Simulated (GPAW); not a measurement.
# O/Ag(111) in an electric field

Aim: the dipole that a field along the normal induces in O/Ag(111).

Program: GPAW 26.7.0. Level of theory: GPAW, PAW setups; slab in vacuum, relaxation, in the first sound run; inputs show where later runs differ. Results are calculated unless marked as measured.

## 1. Starting point

The cell holds 5 atoms: 4 Ag and 1 O. Its edges and angles: a = 2.892 Å, b = 2.892 Å, c = 26.621 Å, α = 90.0°, β = 90.0°, γ = 60.0°. Vacuum lies along c.

## 2. Relaxing the atoms

Forces are removed first; all later runs use this geometry. The lowest 2 atoms are held at bulk positions and keep their forces.

run.py

```python
import json
import numpy as np
from ase import Atoms
from ase.constraints import FixAtoms
from ase.optimize import BFGS
from gpaw import GPAW, PW

slab = Atoms(
    ['Ag', 'Ag', 'Ag', 'Ag', 'O'],
    positions=[
        [0.00000, 0.00000, 9.00000],
        [1.44603, 0.83487, 11.36136],
        [2.89207, 1.66974, 13.72273],
        [0.00000, 0.00000, 16.08409],
        [1.44603, 0.00000, 17.62067]],
    cell=[[2.89207, 0.0, 0.0], [1.44603, 2.5046, 0.0], [0.0, 0.0, 26.62067]],
    pbc=[True, True, False])

slab.calc = GPAW(mode=PW(500), xc='PBE', kpts={'size': (12, 12, 1), 'gamma': True},
                 occupations={'name': 'fermi-dirac', 'width': 0.1}, nbands='160%',
                 convergence={'density': 1e-05}, maxiter=200,
                 poissonsolver={'dipolelayer': 'xy'},
                 symmetry={'tolerance': 1e-3, 'extra_ids': [1, 1, 0, 0, 0]}, txt='slab.txt')
result = {}
slab.set_constraint(FixAtoms([0, 1]))
path = []
opt = BFGS(slab, maxstep=0.2)
opt.attach(lambda: path.append((slab.get_potential_energy(), slab.positions.tolist(), slab.get_forces().tolist())))
result['relaxed'] = bool(opt.run(fmax=0.03, steps=40))
result['path'] = path
energy = slab.get_potential_energy()
fermi = slab.calc.get_fermi_level()
v = slab.calc.get_electrostatic_potential().mean((0, 1)) - fermi
n = slab.calc.get_pseudo_density().mean((0, 1))
L = slab.cell[2, 2]
z = np.arange(len(v)) * L / len(v)
low, high = slab.positions[:, 2].min(), slab.positions[:, 2].max()
below, above = np.interp([low - 6.8, high + 6.8], z, v)
slopes = [np.interp(x, z, np.gradient(v, z)) for x in (low - 6.8, high + 6.8)]
eps = np.array([[slab.calc.get_eigenvalues(k, s) for k in range(len(slab.calc.get_ibz_k_points()))]
                for s in range(slab.calc.get_number_of_spins())]) - fermi
top, bottom = eps[eps < 0].max(), eps[eps > 0].min()
dipole = slab.get_dipole_moment()[2]
print(f'energy {energy:.4f} eV, Fermi level {fermi:.4f} eV, dipole {dipole:.5f} e A')
print(f'potential 6.8 A off the faces, from the Fermi level: lower {below:.4f} eV, upper {above:.4f} eV')
print(f'slope of the potential there: lower {slopes[0]:.5f}, upper {slopes[1]:.5f} eV/A')
print(f'nearest levels on the mesh: {top:.4f} and {bottom:.4f} eV')
print('magnetic moment', round(slab.get_magnetic_moment(), 3))
result.update(energy=energy, fermi=fermi, dipole=dipole, below=below, above=above, slopes=slopes, edges=[top, bottom],
              z=z.tolist(), v=v.tolist(), n=n.tolist(), positions=slab.positions.tolist(),
              forces=slab.get_forces(apply_constraint=False).tolist(), moments=slab.get_magnetic_moments().tolist())
json.dump(result, open('result.json', 'w'))
```

Run with:

```
> OMP_NUM_THREADS=1 OPENBLAS_NUM_THREADS=1 python run.py
```

Output:

```text
Step          Energy          fmax
BFGS:    0      -14.258699        0.990184
BFGS:    1      -14.281237        0.818646
BFGS:    2      -14.319940        0.396735
BFGS:    3      -14.324853        0.161380
BFGS:    4      -14.325665        0.154439
BFGS:    5      -14.326938        0.129455
BFGS:    6      -14.328251        0.136498
BFGS:    7      -14.329558        0.092610
BFGS:    8      -14.329940        0.083198
BFGS:    9      -14.330472        0.106021
BFGS:   10      -14.331662        0.167241
BFGS:   11      -14.335260        0.413983
BFGS:   12      -14.339716        0.506292
BFGS:   13      -14.354575        0.771151
BFGS:   14      -14.369846        0.576149
BFGS:   15      -14.392042        0.197846
[...]
BFGS:   19      -14.399809        0.161290
BFGS:   20      -14.408186        0.238428
BFGS:   21      -14.419917        0.334077
BFGS:   22      -14.434676        0.324294
BFGS:   23      -14.439500        0.135845
BFGS:   24      -14.439848        0.100123
BFGS:   25      -14.441022        0.033902
BFGS:   26      -14.441075        0.027636
energy -14.3560 eV, Fermi level -0.8888 eV, dipole -0.15583 e A
potential 6.8 A off the faces, from the Fermi level: lower 4.4521 eV, upper 8.3171 eV
slope of the potential there: lower -0.00121, upper -0.00015 eV/A
nearest levels on the mesh: -0.0017 and 0.0107 eV
magnetic moment 0.0
```

The job ended after 2.4 h (1 thread of Arm Neoverse V1, shared host; peak memory 0.44 GiB).

Step by step (22 of 27):

```tsv
step	energy less that of the first step (eV)	largest force (eV/Å)
1	0.0000	0.9902
2	-0.0241	0.8186
3	-0.0708	0.3967
5	-0.0748	0.1544
6	-0.0766	0.1295
7	-0.0781	0.1365
8	-0.0793	0.0926
10	-0.0796	0.1060
11	-0.0802	0.1672
12	-0.0810	0.4140
13	-0.0833	0.5063
15	-0.0953	0.5761
16	-0.1143	0.1978
17	-0.1194	0.1705
18	-0.1177	0.1611
20	-0.1240	0.1613
21	-0.1339	0.2384
22	-0.1448	0.3341
23	-0.1557	0.3243
25	-0.1608	0.1001
26	-0.1616	0.0339
27	-0.1616	0.0276
```

The atoms that moved most (Å):

```tsv
atom	dx	dy	dz	length
O5	0.000	0.465	-0.129	0.483
Ag4	0.000	-0.351	0.090	0.363
Ag3	0.000	-0.262	0.062	0.269
```

Final coordinates:

```xyz
5
Lattice="2.8921 0.0000 0.0000 1.4460 2.5046 0.0000 0.0000 0.0000 26.6207" Properties=species:S:1:pos:R:3
Ag    0.0000    0.0000    9.0000
Ag    1.4460    0.8349   11.3614
Ag    2.8921    1.4079   13.7851
Ag    0.0000   -0.3511   16.1746
O     1.4460    0.4649   17.4913
```

This step gave:

| Quantity | Value |
| --- | --- |
| dipole along the normal | -0.1558 e·Å |
| levels nearest the Fermi level on the mesh | -0.001711, 0.01066 eV from the Fermi level |
| upper work function | 8.317 eV |
| lower work function | 4.452 eV |

The electrostatic potential energy of an electron (without an applied field's), less the Fermi level, planar mean oscillates, so the rows of the table below give means over windows of 1 Å about each position, cut where the curve ends. Its maxima inside the range that stand out by 2 % of the span (Å: eV): 10.2: 0.749, 12.5: 1.12, 15.0: 0.989, 17.0: -3.23, 21.3: 8.32. Its minima: 9.0: -20.6, 11.3: -20.7, 13.8: -20.8, 16.2: -20.8, 17.5: -8.93.

The electrostatic potential energy of an electron (without an applied field's), less the Fermi level, planar mean by z; means over each step:

z (Å), electrostatic potential energy of an electron (without an applied field's), less the Fermi level, planar mean (eV) and a bar from the least value:
```
        0        5.2 ##########################
        1        4.5 #########################
        2        4.5 #########################
        3        4.5 #########################
        4        4.5 #########################
        5        4.4 #########################
        6        4.4 #########################
        7        4.1 #########################
        8       -0.3 ###################
        9      -16.0 
       10       -1.6 ##################
       11      -12.6 ####
       12       -6.8 ###########
       13       -4.1 ###############
       14      -14.8 ##
       15       -0.6 ###################
       16      -15.2 #
       17       -6.8 ###########
       18        2.1 ######################
       19        8.2 ##############################
       20        8.3 ##############################
       21        8.3 ##############################
       22        8.3 ##############################
       23        8.3 ##############################
       24        8.3 ##############################
       25        8.3 ##############################
       26        8.1 ##############################
```

The pseudo valence density, planar mean oscillates, so the rows of the table below give means over windows of 2.38 Å about each position, cut where the curve ends. Its maxima inside the range that stand out by 2 % of the span (Å: e/Å³): 8.9: 2.52, 11.4: 2.55, 13.7: 2.46, 16.2: 2.57, 17.5: 0.969. Its minima: 10.3: 0.197, 12.5: 0.178, 15.0: 0.190, 16.9: 0.620.

The pseudo valence density, planar mean by z; means over each step:

z (Å), pseudo valence density, planar mean (e/Å³) and a bar:
```
     3.57       0.00 
     5.95       0.00 
     8.33       0.88 ###########################
    10.71       0.99 ##############################
    13.09       0.97 ##############################
    15.47       0.98 ##############################
    17.85       0.47 ##############
    20.23       0.00 
    22.61       0.00
```

The relaxation lowered the energy of the cell by 0.162 eV (energies extrapolated to zero smearing; the optimiser's log prints free energies). The largest force left on a free atom is 0.028 eV/Å.

## 3. Plane waves, PBE

With the geometry fixed, the planar mean of the potential gives the vacuum level on each side.

This step: GPAW, PAW setups; slab in vacuum (GPAW 26.7.0).

Changes to run.py since step 2:

```diff
@@ -3,4 +3,2 @@
 from ase import Atoms
-from ase.constraints import FixAtoms
-from ase.optimize import BFGS
 from gpaw import GPAW, PW
@@ -12,5 +10,5 @@
         [1.44603, 0.83487, 11.36136],
-        [2.89207, 1.66974, 13.72273],
-        [0.00000, 0.00000, 16.08409],
-        [1.44603, 0.00000, 17.62067]],
+        [2.89207, 1.40793, 13.78511],
+        [0.00000, -0.35111, 16.17456],
+        [1.44603, 0.46494, 17.49134]],
     cell=[[2.89207, 0.0, 0.0], [1.44603, 2.5046, 0.0], [0.0, 0.0, 26.62067]],
@@ -22,10 +20,4 @@
                  poissonsolver={'dipolelayer': 'xy'},
-                 symmetry={'tolerance': 1e-3, 'extra_ids': [1, 1, 0, 0, 0]}, txt='slab.txt')
+                 symmetry={'tolerance': 1e-3}, txt='slab.txt')
 result = {}
-slab.set_constraint(FixAtoms([0, 1]))
-path = []
-opt = BFGS(slab, maxstep=0.2)
-opt.attach(lambda: path.append((slab.get_potential_energy(), slab.positions.tolist(), slab.get_forces().tolist())))
-result['relaxed'] = bool(opt.run(fmax=0.03, steps=40))
-result['path'] = path
 energy = slab.get_potential_energy()
```

Output:

```text
energy -14.3560 eV, Fermi level -0.8890 eV, dipole -0.15578 e A
potential 6.8 A off the faces, from the Fermi level: lower 4.4529 eV, upper 8.3168 eV
slope of the potential there: lower -0.00121, upper -0.00015 eV/A
nearest levels on the mesh: -0.0018 and 0.0106 eV
magnetic moment 0.0
```

The job ended after 6.4 min (1 thread; peak memory 0.43 GiB).

This step gave:

```yaml
levels_nearest_the_fermi_level_on_the_mesh: -0.001806, 0.01056 eV from the Fermi level
lower_work_function: 4.453 eV
```

Table of electrostatic potential energy of an electron (without an applied field's), less the Fermi level, planar mean by z:

z (Å), electrostatic potential energy of an electron (without an applied field's), less the Fermi level, planar mean (eV) and a bar from the least value:
```
      0.0        6.4 ############################
      0.5        4.5 ##########################
      1.0        4.5 ##########################
      1.5        4.5 ##########################
      2.0        4.5 ##########################
      2.5        4.5 ##########################
      3.0        4.5 ##########################
      3.5        4.5 ##########################
      4.0        4.5 ##########################
      4.5        4.5 ##########################
      5.0        4.4 ##########################
      5.5        4.4 ##########################
      6.0        4.4 ##########################
      6.5        4.4 ##########################
      7.0        4.2 ##########################
      7.5        3.5 #########################
      8.0        0.9 ######################
      8.5       -8.9 ############
      9.0      -20.5 
      9.5       -8.9 ############
     10.0        0.2 ######################
     10.5       -1.3 ####################
     11.0      -13.5 #######
     11.5      -19.5 #
     12.0       -5.2 ################
     12.5        1.0 ######################
     13.0       -2.2 ###################
     13.5      -15.9 #####
     14.0      -17.8 ###
     14.5       -3.5 ##################
     15.0        1.0 ######################
     15.5       -4.3 #################
     16.0      -18.8 ##
     16.5      -14.5 ######
     17.0       -3.3 ##################
     17.5       -8.8 ############
     18.0        4.2 ##########################
     18.5        7.7 #############################
     19.0        8.2 ##############################
     19.5        8.3 ##############################
     20.0        8.3 ##############################
     20.5        8.3 ##############################
     21.0        8.3 ##############################
     21.5        8.3 ##############################
     22.0        8.3 ##############################
     22.5        8.3 ##############################
     23.0        8.3 ##############################
     23.5        8.3 ##############################
     24.0        8.3 ##############################
     24.5        8.3 ##############################
     25.0        8.3 ##############################
     25.5        8.3 ##############################
     26.0        8.3 ##############################
     26.5        7.1 #############################
```

The pseudo valence density, planar mean oscillates, so the rows of the table below give means over windows of 2.38 Å about each position, cut where the curve ends. Its maxima inside the range that stand out by 2 % of the span (Å: e/Å³): 8.9: 2.52, 11.4: 2.55, 13.7: 2.46, 16.2: 2.57, 17.5: 0.969. Its minima: 10.3: 0.197, 12.5: 0.178, 15.0: 0.190, 16.9: 0.620.

The pseudo valence density, planar mean by z; means over each step:

z (Å), pseudo valence density, planar mean (e/Å³) and a bar:
```
     3.57       0.00 
     5.95       0.00 
     8.33       0.88 ###########################
    10.71       0.99 ##############################
    13.09       0.97 ##############################
    15.47       0.98 ##############################
    17.85       0.47 ##############
    20.23       0.00 
    22.61       0.00
```

Force by atom:

```tsv
atom	x (eV/Å)	y (eV/Å)	z (eV/Å)	size
Ag1	0.000	0.003	-0.167	0.167
Ag2	0.000	-0.073	0.166	0.181
Ag3	0.000	0.019	-0.002	0.020
Ag4	0.000	0.025	0.001	0.025
O5	0.000	0.027	-0.006	0.027
```

The potential is flat to 0.001 eV/Å where it is read, so the vacuum is wide enough.

## 4. Field on

A uniform field along the normal polarises the slab; the atoms stay fixed, so this is the electronic response alone.

Changes to run.py since step 3:

```diff
@@ -4,2 +4,3 @@
 from gpaw import GPAW, PW
+from gpaw.external import ConstantElectricField
 
@@ -20,2 +21,3 @@
                  poissonsolver={'dipolelayer': 'xy'},
+                 external=ConstantElectricField(-0.2, [0, 0, 1]),
                  symmetry={'tolerance': 1e-3}, txt='slab.txt')
```

Output:

```text
energy -14.3962 eV, Fermi level -0.8201 eV, dipole -0.24051 e A
potential 6.8 A off the faces, from the Fermi level: lower 3.2631 eV, upper 9.2749 eV
slope of the potential there: lower -0.00126, upper -0.00011 eV/A
nearest levels on the mesh: -0.0032 and 0.0089 eV
magnetic moment 0.0
```

The job ended after 12 min (1 thread; peak memory 0.67 GiB).

Numbers from this step:

```
dipole along the normal                                         : -0.2405 e·Å
levels nearest the Fermi level on the mesh                      : -0.003156, 0.008864 eV from the Fermi level
potential below the slab, the applied field's own ramp left out : 3.263 eV from the Fermi level
potential above the slab, the applied field's own ramp left out : 9.275 eV from the Fermi level
```

The electrostatic potential energy of an electron (without an applied field's), less the Fermi level, planar mean by z:

z (Å), electrostatic potential energy of an electron (without an applied field's), less the Fermi level, planar mean (eV) and a bar from the least value:
```
      0.0        6.3 ###########################
      0.5        3.3 ########################
      1.0        3.3 ########################
      1.5        3.3 ########################
      2.0        3.3 ########################
      2.5        3.3 ########################
      3.0        3.3 ########################
      3.5        3.3 ########################
      4.0        3.3 ########################
      4.5        3.3 ########################
      5.0        3.3 ########################
      5.5        3.3 ########################
      6.0        3.2 ########################
      6.5        3.2 ########################
      7.0        3.0 ########################
      7.5        2.4 #######################
      8.0       -0.1 #####################
      8.5       -9.9 ###########
      9.0      -21.4 
      9.5       -9.7 ###########
     10.0       -0.5 ####################
     10.5       -1.8 ###################
     11.0      -14.0 #######
     11.5      -19.9 #
     12.0       -5.4 ################
     12.5        0.8 ######################
     13.0       -2.2 ###################
     13.5      -15.8 #####
     14.0      -17.6 ####
     14.5       -3.2 ##################
     15.0        1.3 ######################
     15.5       -3.9 #################
     16.0      -18.2 ###
     16.5      -13.8 #######
     17.0       -2.6 ##################
     17.5       -8.0 #############
     18.0        5.1 ##########################
     18.5        8.7 #############################
     19.0        9.2 ##############################
     19.5        9.3 ##############################
     20.0        9.3 ##############################
     20.5        9.3 ##############################
     21.0        9.3 ##############################
     21.5        9.3 ##############################
     22.0        9.3 ##############################
     22.5        9.3 ##############################
     23.0        9.3 ##############################
     23.5        9.3 ##############################
     24.0        9.3 ##############################
     24.5        9.3 ##############################
     25.0        9.3 ##############################
     25.5        9.3 ##############################
     26.0        9.3 ##############################
     26.5        7.3 ############################
```

Force by atom:

```tsv
atom	x (eV/Å)	y (eV/Å)	z (eV/Å)	size
Ag1	0.000	0.003	-0.164	0.164
Ag2	0.000	-0.073	0.163	0.178
Ag3	0.000	0.019	-0.004	0.020
Ag4	-0.001	0.025	-0.025	0.036
O5	0.000	0.027	0.019	0.033
```

The dipole is now -0.241 e Å, against -0.16 in the run without a field.

## 5. Field on

Changes to run.py since step 4:

```diff
@@ -21,3 +21,3 @@
                  poissonsolver={'dipolelayer': 'xy'},
-                 external=ConstantElectricField(-0.2, [0, 0, 1]),
+                 external=ConstantElectricField(-0.1, [0, 0, 1]),
                  symmetry={'tolerance': 1e-3}, txt='slab.txt')
```

Output:

```text
energy -14.3740 eV, Fermi level -0.8539 eV, dipole -0.19763 e A
potential 6.8 A off the faces, from the Fermi level: lower 3.8557 eV, upper 8.7961 eV
slope of the potential there: lower -0.00125, upper -0.00011 eV/A
nearest levels on the mesh: -0.0023 and 0.0097 eV
magnetic moment 0.0
```

It took 13 min on 1 thread; peak memory 0.67 GiB.

This step gave:

```
dipole along the normal                                         : -0.1976 e·Å
levels nearest the Fermi level on the mesh                      : -0.002272, 0.009737 eV from the Fermi level
potential below the slab, the applied field's own ramp left out : 3.856 eV from the Fermi level
potential above the slab, the applied field's own ramp left out : 8.796 eV from the Fermi level
```

The electrostatic potential energy of an electron (without an applied field's), less the Fermi level, planar mean oscillates, so the rows of the table below give means over windows of 1 Å about each position, cut where the curve ends. Its maxima inside the range that stand out by 2 % of the span (Å: eV): 10.2: 0.434, 12.5: 1.04, 15.0: 1.16, 17.0: -2.86, 21.3: 8.80. Its minima: 9.0: -21.0, 11.3: -20.9, 13.8: -20.7, 16.2: -20.5, 17.5: -8.52.

Electrostatic potential energy of an electron (without an applied field's), less the Fermi level, planar mean against z; means over each step:

```tsv
z (Å)	electrostatic potential energy of an electron (without an applied field's), less the Fermi level, planar mean (eV)
0	4.79
1	3.86
2	3.86
3	3.85
4	3.85
5	3.85
6	3.83
7	3.52
8	-0.853
9	-16.4
10	-1.89
11	-12.8
12	-6.96
13	-4.12
14	-14.7
15	-0.428
16	-15.0
17	-6.48
18	2.57
19	8.64
20	8.79
21	8.80
22	8.80
23	8.80
24	8.80
25	8.80
26	8.57
```

Force by atom:

```tsv
atom	x (eV/Å)	y (eV/Å)	z (eV/Å)	size
Ag1	0.000	0.003	-0.163	0.163
Ag2	0.000	-0.073	0.166	0.181
Ag3	0.000	0.019	-0.002	0.020
Ag4	-0.001	0.025	-0.011	0.027
O5	0.000	0.027	0.006	0.027
```

The dipole is now -0.198 e Å, against -0.16 in the run without a field.

[end of part 1 of 2]

[Logs are printed without paths, hosts, clocks, repeated set-up lines and the standing remarks that a program may print on its own settings, such as how far it seeks lower states.]

[Hosts, paths, dates, database ids (printed as entryN), source tags and the programs' standing remarks are cut or masked in the printed files.]
